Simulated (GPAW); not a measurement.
# 1 ML Cr on Ru(0001), fcc site, 1 substrate layers: a ladder in all numerical settings together

Aim: see how far moments and order energies of 1 ML Cr on Ru(0001), fcc site, 1 substrate layers move with all numerical settings together, and what each rung costs.

Program: GPAW 26.7.0. Level of theory: PBE; plane waves with GPAW's PAW setups, scalar-relativistic. Results are calculated unless marked as measured.

**1. The starting structure**

The cell holds 2 atoms: 1 Ru and 1 Cr. Its edges and angles: a = 2.706 Å, b = 2.706 Å, c = 16.119 Å, α = 90.0°, β = 90.0°, γ = 120.0°. pseudomorphic film on the substrate's lattice, hard-sphere layer spacings, unrelaxed, 14 A of vacuum. Vacuum lies along c.

**2. Rung 1 (280 eV, mesh 6×6×1), start ferro +**

Several settings change at once from rung to rung, from a quick look to a careful run; the headings and inputs name them.

File order1.py:

```python
import json
import numpy as np
from ase import Atoms
from ase.parallel import paropen, parprint
from gpaw import GPAW

atoms = Atoms(['Ru', 'Cr'],
    cell=[[2.7058, 0.0, 0.0],
         [-1.3529, 2.343292, 0.0],
         [0.0, 0.0, 16.119366]],
    scaled_positions=[[0.0, 0.0, 0.43426],
         [0.666667, 0.333333, 0.56574]],
    pbc=True,
    magmoms=[0.0, 2.5])
atoms.calc = GPAW(mode={'name': 'pw', 'ecut': 280},
    xc='PBE',
    kpts={'size': (6, 6, 1), 'gamma': True},
    occupations={'name': 'fermi-dirac', 'width': 0.2},
    convergence={'density': 1e-05, 'energy': 1e-05},
    maxiter=200,
    symmetry={'tolerance': 1e-4},
    txt='order1.txt')
e = atoms.get_potential_energy(force_consistent=True)
res = {'free_energy': e, 'energy_sigma0': atoms.get_potential_energy(), 'fermi_energy': atoms.calc.get_fermi_level()}
res['moments'] = atoms.get_magnetic_moments().tolist()
res['total'] = atoms.get_magnetic_moment()
parprint('site moments (muB):', np.round(res['moments'], 3))
parprint(f"total moment: {res['total']:.3f} muB")
parprint(f'free energy: {e:.6f} eV')
atoms.calc.write('order1.gpw')
with paropen('results.json', 'w') as f:
    json.dump(res, f)
```

Command:

```console
$ OMP_NUM_THREADS=1 mpirun -n 2 gpaw python order1.py > order1.log
```

Numbers of over 12 decimals in the logs are rounded to 6 here.

The log of the run:

```text
site moments (muB): [-0.     0.002]
total moment: 0.001 muB
free energy: -16.097695 eV

--- order1.txt ---
Input parameters:
  mode=PW(ecut=280),
  convergence={'density': 1e-05, 'energy': 1e-05},
  kpts=MonkhorstPack(size=(6, 6, 1), gamma=True),
  maxiter=200,
  occupations=Occupations(name='fermi-dirac', width=0.2),
  symmetry=Symmetry(tolerance=0.0001),
  xc=XC(name='PBE')

Diagonalizing LCAO Hamiltonian
Converting LCAO to pw mode

           Cr

       Ru

Atoms  # Å, Bohr magnetons
|   | symbol |        x |        y |        z |    initial magnetic moments |
|---|--------|----------|----------|----------|-----------------------------|
| 0 |     Ru | 0.000000 | 0.000000 | 6.999996 | ( 0.0000,  0.0000,  0.0000) |
| 1 |     Cr | 1.352901 | 0.781097 | 9.119370 | ( 0.0000,  0.0000,  2.5000) |

Unit cell  # Å
| periodic |         x |        y |         z |   lengths |     angles |
|----------|-----------|----------|-----------|-----------|------------|
|      yes |  2.705800 | 0.000000 |  0.000000 |  2.705800 |  90.000000 |
|      yes | -1.352900 | 2.343292 |  0.000000 |  2.705800 |  90.000000 |
|      yes |  0.000000 | 0.000000 | 16.119366 | 16.119366 | 119.999995 |

Number of symmetries: 6

BZ-sampling:
  Number of BZ points: 36
  Number of IBZ points: 7

  Monkhorst-Pack size: [6, 6, 1]
  Monkhorst-Pack shift: [0.083333, 0.083333, 0.0]

Plane wave coefficients: 1111
Cutoff: 280.0 eV

Spin-components: 2 (collinear spins)
Bands:           19
Projectors:      12
Spin-degeneracy: 1
Datatype:        complex128

Parallelization:
  kpt:    2
  domain: 1
  band:   1

Density:
  Valence electrons: 22.0
  Components: 2
  Grid points: [12 12 63]
  Charge: 0.0  # |e|

Potential:
  Grid points: [12 12 63]

[... setups left out ...]
Reference energy: -151827.502433  # eV

eigensolver:
  PPCG
  Converge bands: occupied
  niter=2

density mixing:
  MSR1-Mixer
  Pratt-step length: 0.05
  Maximum mixing coefficient: 0.75
  Old densities: 10
  SVD Regularization: 0.005
  Good broyden scale: 1.0
  Trust region scale: 1.0
  Backstep threshold: 4.0
  History deletion threshold: 6.0
  Fourier metric: weight=20.0, sigma=0.015

occupation numbers:
  Fermi-Dirac:
    width: 0.2000  # eV

poisson solver:
  ecut: 2240.0  # eV

xc functional:
  name: PBE with 2 nearest neighbor stencil

convergence criteria:
- Maximum integral of absolute [dens]ity change: 1e-05 electrons / valence electron
- Maximum [total energy] change in last 3 cyles: 1e-05 eV / valence electron
- Maximum integral of absolute [eigenst]ate change: 4e-08 eV^2 / valence electron
maximum number of iterations: 200

SCF iterations
|iter     |      energy | eigst |  dens |  magmom |
|---------|-------------|-------|-------|---------|
|iter:   1|       0s |  -23.829898 | -0.09 |       |  +2.4893|
|iter:   2|       1s |  -23.527287 | -0.21 | -0.39 |  +2.4189|
|iter:   3|       2s |  -16.950033 | -0.95 | -0.51 |  +2.4119|
|iter:   4|       2s |  -16.882822 | -1.38 | -0.89 |  +2.3636|
|iter:   5|       3s |  -15.868665 | -1.05 | -0.76 |  +2.1905|
|iter:   6|       3s |  -15.858456 | -1.97 | -1.14 |  +2.0861|
|iter:   7|       4s |  -15.819583 | -2.34 | -1.21 |  +1.9050|
|iter:   8|       4s |  -15.830014 | -2.66 | -1.41 |  +1.6833|
|iter:   9|       5s |  -15.851191 | -2.70 | -1.61 |  +1.3996|
|iter:  10|       6s |  -15.855902 | -3.47 | -1.92 |  +1.2684|
[... 22 iterations left out ...]
|iter:  33|      19s |  -15.877422c| -6.78 | -4.00 |  -0.0215|
|iter:  34|      20s |  -15.877449c| -6.16 | -4.27 |  -0.0130|
|iter:  35|      20s |  -15.877446c| -7.51c| -3.50 |  -0.0129|
|iter:  36|      21s |  -15.877444c| -7.73c| -3.51 |  -0.0129|
|iter:  37|      21s |  -15.877439c| -7.75c| -3.53 |  -0.0129|
|iter:  38|      22s |  -15.877424c| -6.54 | -3.62 |  -0.0078|
|iter:  39|      22s |  -15.877431c| -6.43 | -4.71 |  -0.0012|
|iter:  40|      23s |  -15.877429c| -7.47c| -4.58 |  +0.0001|
|iter:  41|      23s |  -15.877430c| -7.17 | -5.10c|  +0.0028|
|iter:  42|      24s |  -15.877430c| -7.77c| -5.31c|  +0.0014|

Converged in 42 steps
Energy contributions relative to reference atoms: (reference = -151827.502433)

Energy contributions:
  Kinetic:         -35.663084
  Coulomb:          23.149509
  Zero:              0.741684
  External:          0.000000
  Xc:               -3.885274
  Entropy:          -0.440530
  Spinorbit:         0.000000
  ----------------------------
  Free energy:     -16.097695
  Extrapolated:    -15.877430

dipole moment: (-2.355609, -9.558088, 0.005127)  # |e|*Ang

Total magnetic moment: (0.000000, 0.000000, 0.001419)

Local magnetic moments
|        x |        y |         z |
|----------|----------|-----------|
| 0.000000 | 0.000000 | -0.000447 |  # Ru   0
| 0.000000 | 0.000000 |  0.001519 |  # Cr   1

Fermi level: -0.511
Eigenvalues  # (at kpt = [0.000, 0.000, 0.000])
| band index |      eig [eV] | occ [0-1] |      eig [eV] | occ [0-1] |
|------------|---------------|-----------|---------------|-----------|
|          0 |       -73.092 |     1.000 |       -73.092 |     1.000 |
|        ... |               |           |               |           |
|          4 |        -6.521 |     1.000 |        -6.521 |     1.000 |
|          5 |        -5.035 |     1.000 |        -5.035 |     1.000 |
|          6 |        -2.284 |     1.000 |        -2.284 |     1.000 |
|          7 |        -2.284 |     1.000 |        -2.284 |     1.000 |
|          8 |        -1.922 |     0.999 |        -1.921 |     0.999 |
|          9 |        -1.061 |     0.940 |        -1.060 |     0.940 |
|         10 |        -0.912 |     0.881 |        -0.911 |     0.881 |
|         11 |        -0.912 |     0.881 |        -0.911 |     0.881 |
|         12 |         0.114 |     0.042 |         0.115 |     0.042 |
|         13 |         0.114 |     0.042 |         0.115 |     0.042 |
|         14 |         0.460 |     0.008 |         0.460 |     0.008 |
|         15 |         0.983 |     0.001 |         0.984 |     0.001 |
|         16 |         0.983 |     0.001 |         0.984 |     0.001 |
|         17 |         4.061 |     0.000 |         4.061 |     0.000 |
|         18 |         4.344 |     0.000 |         4.344 |     0.000 |

No gap
No difference between direct/indirect transitions
```

Elapsed: 28 s, on 2 MPI ranks of Arm Neoverse N1, shared host; peak memory 0.34 GiB; 56 s of CPU time.

Read from the output:

```
final state : non-magnetic
```

After 42 cycles the seed has died away: no moment is left.

**3. Rung 1 (280 eV, mesh 6×3×1), start antiferro q=(0,1/2,0) +-**

The second start gives the energy difference between the two end states, the quantity that is followed up the ladder. Its q is in fractions of the reciprocal vectors of the first run's cell.

File order2.py:

```python
import json
import numpy as np
from ase import Atoms
from ase.parallel import paropen, parprint
from gpaw import GPAW

atoms = Atoms(['Ru', 'Ru', 'Cr', 'Cr'],
    cell=[[2.7058, 0.0, 0.0],
         [-2.7058, 4.686584, 0.0],
         [0.0, 0.0, 16.119366]],
    scaled_positions=[[0.0, 0.0, 0.43426],
         [0.0, 0.5, 0.43426],
         [0.666667, 0.1666665, 0.56574],
         [0.666667, 0.6666665, 0.56574]],
    pbc=True,
    magmoms=[0.0, 0.0, 2.5, -2.5])
atoms.calc = GPAW(mode={'name': 'pw', 'ecut': 280},
    xc='PBE',
    kpts={'size': (6, 3, 1), 'gamma': True},
    occupations={'name': 'fermi-dirac', 'width': 0.2},
    convergence={'density': 1e-05, 'energy': 1e-05},
    maxiter=200,
    symmetry={'tolerance': 1e-4},
    txt='order2.txt')
e = atoms.get_potential_energy(force_consistent=True)
res = {'free_energy': e, 'energy_sigma0': atoms.get_potential_energy(), 'fermi_energy': atoms.calc.get_fermi_level()}
res['moments'] = atoms.get_magnetic_moments().tolist()
res['total'] = atoms.get_magnetic_moment()
parprint('site moments (muB):', np.round(res['moments'], 3))
parprint(f"total moment: {res['total']:.3f} muB")
parprint(f'free energy: {e:.6f} eV')
atoms.calc.write('order2.gpw')
with paropen('results.json', 'w') as f:
    json.dump(res, f)
```

Command:

```console
$ OMP_NUM_THREADS=1 mpirun -n 2 gpaw python order2.py > order2.log
```

The log of the run:

```text
site moments (muB): [-0.021  0.021  2.382 -2.382]
total moment: 0.000 muB
free energy: -32.518183 eV

--- order2.txt ---
Input parameters:
  mode=PW(ecut=280),
  convergence={'density': 1e-05, 'energy': 1e-05},
  kpts=MonkhorstPack(size=(6, 3, 1), gamma=True),
  maxiter=200,
  occupations=Occupations(name='fermi-dirac', width=0.2),
  symmetry=Symmetry(tolerance=0.0001),
  xc=XC(name='PBE')

Diagonalizing LCAO Hamiltonian
Converting LCAO to pw mode

            Cr
              Cr

        Ru
          Ru

Atoms  # Å, Bohr magnetons
|   | symbol |         x |        y |        z |    initial magnetic moments |
|---|--------|-----------|----------|----------|-----------------------------|
| 0 |     Ru |  0.000000 | 0.000000 | 6.999996 | ( 0.0000,  0.0000,  0.0000) |
| 1 |     Ru | -1.352900 | 2.343292 | 6.999996 | ( 0.0000,  0.0000,  0.0000) |
| 2 |     Cr |  1.352901 | 0.781097 | 9.119370 | ( 0.0000,  0.0000,  2.5000) |
| 3 |     Cr |  0.000001 | 3.124389 | 9.119370 | ( 0.0000,  0.0000, -2.5000) |

Number of symmetries: 1

BZ-sampling:
  Number of BZ points: 18
  Number of IBZ points: 10

  Monkhorst-Pack size: [6, 3, 1]
  Monkhorst-Pack shift: [0.083333, 0.0, 0.0]

Plane wave coefficients: 2205
Cutoff: 280.0 eV

Spin-components: 2 (collinear spins)
Bands:           31
Projectors:      24
Spin-degeneracy: 1
Datatype:        complex128

Parallelization:
  kpt:    2
  domain: 1
  band:   1

Density:
  Valence electrons: 44.0
  Components: 2
  Grid points: [12 21 63]
  Charge: 0.0  # |e|

Potential:
  Grid points: [12 21 63]

[... setups left out ...]
Reference energy: -303655.004865  # eV

convergence criteria:
[...]
|iter:  31|      70s |  -32.133715c| -8.02c| -5.01c|  +0.0000|

Converged in 31 steps
Energy contributions relative to reference atoms: (reference = -303655.004865)

Energy contributions:
  Kinetic:         -46.105866
  Coulomb:          26.179972
  Zero:              1.433805
  External:          0.000000
  Xc:              -13.257156
  Entropy:          -0.768938
  Spinorbit:         0.000000
  ----------------------------
  Free energy:     -32.518183
  Extrapolated:    -32.133715

dipole moment: (-4.790584, -19.071350, 0.028217)  # |e|*Ang

Total magnetic moment: (0.000000, 0.000000, 0.000012)

Local magnetic moments
|        x |        y |         z |
|----------|----------|-----------|
| 0.000000 | 0.000000 | -0.021095 |  # Ru   0
| 0.000000 | 0.000000 |  0.021133 |  # Ru   1
| 0.000000 | 0.000000 |  2.382000 |  # Cr   2
| 0.000000 | 0.000000 | -2.382019 |  # Cr   3

Fermi level: -0.460
Eigenvalues  # (at kpt = [0.000, 0.000, 0.000])
| band index |      eig [eV] | occ [0-1] |      eig [eV] | occ [0-1] |
|------------|---------------|-----------|---------------|-----------|
|          0 |       -72.971 |     1.000 |       -72.971 |     1.000 |
|        ... |               |           |               |           |
|         13 |        -2.296 |     1.000 |        -2.296 |     1.000 |
|         14 |        -2.198 |     1.000 |        -2.198 |     1.000 |
|         15 |        -2.079 |     1.000 |        -2.079 |     1.000 |
|         16 |        -1.840 |     0.999 |        -1.840 |     0.999 |
[...]
|         26 |         0.737 |     0.003 |         0.737 |     0.003 |
|         27 |         1.569 |     0.000 |         1.569 |     0.000 |
|         28 |         1.734 |     0.000 |         1.734 |     0.000 |
|        ... |               |           |               |           |
|         30 |         2.205 |     0.000 |         2.205 |     0.000 |

No gap
No difference between direct/indirect transitions
```

Run time: 77 s. Hardware: 2 MPI ranks; peak memory 0.41 GiB.

Spin moment in the augmentation sphere by atom:

```
atom  spin moment in the augmentation sphere (μB)
 Ru1                                        -0.02
 Ru2                                         0.02
 Cr3                                         2.38
 Cr4                                        -2.38
```

This step gave:

| Item | Value |
| --- | --- |
| magnetization | 0 μB |
| final state | antiferromagnetic |

This start lies -161.4 meV a seeded atom from the first; its largest moment is 2.38 μB.

**4. Rung 2 (380 eV, mesh 8×8×1), start ferro +**

order1.py is the script of step 2 with these lines changed:

```diff
@@ -14,6 +14,6 @@
     magmoms=[0.0, 2.5])
-atoms.calc = GPAW(mode={'name': 'pw', 'ecut': 280},
+atoms.calc = GPAW(mode={'name': 'pw', 'ecut': 380},
     xc='PBE',
-    kpts={'size': (6, 6, 1), 'gamma': True},
-    occupations={'name': 'fermi-dirac', 'width': 0.2},
+    kpts={'size': (8, 8, 1), 'gamma': True},
+    occupations={'name': 'fermi-dirac', 'width': 0.15},
     convergence={'density': 1e-05, 'energy': 1e-05},
```

Command:

```console
$ OMP_NUM_THREADS=1 mpirun -n 2 gpaw python order1.py > order1.log
```

The log of the run:

```text
site moments (muB): [-0.388  1.107]
total moment: 0.943 muB
free energy: -16.414224 eV

--- order1.txt ---
Input parameters:
  mode=PW(ecut=380),
  convergence={'density': 1e-05, 'energy': 1e-05},
  kpts=MonkhorstPack(size=(8, 8, 1), gamma=True),
  maxiter=200,
  occupations=Occupations(name='fermi-dirac', width=0.15),
  symmetry=Symmetry(tolerance=0.0001),
  xc=XC(name='PBE')

Diagonalizing LCAO Hamiltonian
[...]
|          6 |        -2.065 |     1.000 |        -2.243 |     1.000 |
|          7 |        -2.065 |     1.000 |        -2.243 |     1.000 |
[...]
|         15 |         0.887 |     0.000 |         1.489 |     0.000 |
|         16 |         0.887 |     0.000 |         1.489 |     0.000 |
|         17 |         4.000 |     0.000 |         4.130 |     0.000 |
|         18 |         4.304 |     0.000 |         4.417 |     0.000 |

No gap
No difference between direct/indirect transitions

[key lines of the parts left out:]
Free energy:     -16.414224
Converged in 27 steps
dipole moment: (-2.367951, -9.525659, 0.016352)  # |e|*Ang
Fermi level: -0.419
```

The job ended after 32 s (2 MPI ranks; peak memory 0.38 GiB; 64 s of CPU time).

This step gave:

* magnetization: 0.9425 μB
* final state: ferrimagnetic
* largest moment: 1.107 μB

The largest moment moves by +1.11 μB from rung 1, at 1.1 times its CPU time.

**5. Rung 2 (380 eV, mesh 8×4×1), start antiferro q=(0,1/2,0) +-**

order2.py is the script of step 3 with these lines changed:

```diff
@@ -16,6 +16,6 @@
     magmoms=[0.0, 0.0, 2.5, -2.5])
-atoms.calc = GPAW(mode={'name': 'pw', 'ecut': 280},
+atoms.calc = GPAW(mode={'name': 'pw', 'ecut': 380},
     xc='PBE',
-    kpts={'size': (6, 3, 1), 'gamma': True},
-    occupations={'name': 'fermi-dirac', 'width': 0.2},
+    kpts={'size': (8, 4, 1), 'gamma': True},
+    occupations={'name': 'fermi-dirac', 'width': 0.15},
     convergence={'density': 1e-05, 'energy': 1e-05},
```

Command:

```console
$ OMP_NUM_THREADS=1 mpirun -n 2 gpaw python order2.py > order2.log
```

The log of the run:

```text
site moments (muB): [ 0.046 -0.046  2.49  -2.49 ]
total moment: 0.000 muB
free energy: -33.217798 eV

--- order2.txt ---
Input parameters:
  mode=PW(ecut=380),
  convergence={'density': 1e-05, 'energy': 1e-05},
  kpts=MonkhorstPack(size=(8, 4, 1), gamma=True),
  maxiter=200,
  occupations=Occupations(name='fermi-dirac', width=0.15),
  symmetry=Symmetry(tolerance=0.0001),
  xc=XC(name='PBE')

[...]
|         16 |        -1.828 |     1.000 |        -1.828 |     1.000 |
[...]
|         26 |         0.797 |     0.000 |         0.797 |     0.000 |
|         27 |         1.623 |     0.000 |         1.623 |     0.000 |
|         28 |         1.714 |     0.000 |         1.714 |     0.000 |
|        ... |               |           |               |           |
|         30 |         2.222 |     0.000 |         2.222 |     0.000 |

No gap
No difference between direct/indirect transitions

[key lines of the parts left out:]
Free energy:     -33.217798
Converged in 31 steps
dipole moment: (-4.805350, -19.009302, 0.024354)  # |e|*Ang
Fermi level: -0.449
```

It took 2.9 min on 2 MPI ranks; peak memory 0.52 GiB; 5.9 min of CPU time.

This step gave:

- magnetization: 0 μB
- final state: antiferromagnetic
- largest moment: 2.490 μB

This start lies -194.7 meV a seeded atom from the first, a change of -33.3 meV since rung 1; its largest moment is 2.49 μB.

**6. Rung 3 (500 eV, mesh 10×10×1), start ferro +**

order1.py is the script of step 4 with these lines changed:

```diff
@@ -14,6 +14,6 @@
     magmoms=[0.0, 2.5])
-atoms.calc = GPAW(mode={'name': 'pw', 'ecut': 380},
+atoms.calc = GPAW(mode={'name': 'pw', 'ecut': 500},
     xc='PBE',
-    kpts={'size': (8, 8, 1), 'gamma': True},
-    occupations={'name': 'fermi-dirac', 'width': 0.15},
+    kpts={'size': (10, 10, 1), 'gamma': True},
+    occupations={'name': 'fermi-dirac', 'width': 0.1},
     convergence={'density': 1e-05, 'energy': 1e-05},
```

Command:

```console
$ OMP_NUM_THREADS=1 mpirun -n 2 gpaw python order1.py > order1.log
```

The log of the run:

```text
site moments (muB): [-0.103  0.348]
total moment: 0.327 muB
free energy: -16.498429 eV

--- order1.txt ---
Input parameters:
  mode=PW(ecut=500),
  convergence={'density': 1e-05, 'energy': 1e-05},
  kpts=MonkhorstPack(size=(10, 10, 1), gamma=True),
  maxiter=200,
  occupations=Occupations(name='fermi-dirac', width=0.1),
  symmetry=Symmetry(tolerance=0.0001),
  xc=XC(name='PBE')

Diagonalizing LCAO Hamiltonian
[...]
|          6 |        -2.242 |     1.000 |        -2.280 |     1.000 |
|          7 |        -2.242 |     1.000 |        -2.280 |     1.000 |
[...]
|         15 |         0.942 |     0.000 |         1.154 |     0.000 |
|         16 |         0.942 |     0.000 |         1.154 |     0.000 |
|         17 |         4.063 |     0.000 |         4.111 |     0.000 |
|         18 |         4.300 |     0.000 |         4.354 |     0.000 |

No gap
No difference between direct/indirect transitions

[key lines of the parts left out:]
Free energy:     -16.498429
Converged in 44 steps
dipole moment: (-2.357256, -9.531001, 0.003326)  # |e|*Ang
Fermi level: -0.458
```

Run time: 75 s. Hardware: 2 MPI ranks; peak memory 0.41 GiB.

Read from the output:

* magnetization: 0.3266 μB
* final state: ferromagnetic
* largest moment: 0.3484 μB

The largest moment moves by -0.76 μB from rung 2, at 2.4 times its CPU time.

(Continued in part 2 of 2.)

[Logs and program files are shortened in this print: banners, set-up blocks, solver, clock and traceback lines can be left out without a mark of their own.]

[Logs are printed without paths, hosts, clocks, repeated set-up lines and the standing remarks that a program may print on its own settings, such as how far it seeks lower states.]

[Hosts, paths, dates, database ids (printed as entryN), source tags and the programs' standing remarks are cut or masked in the printed files.]

[Where a cell is said to come from a database of computed structures, the database is the Materials Project.]
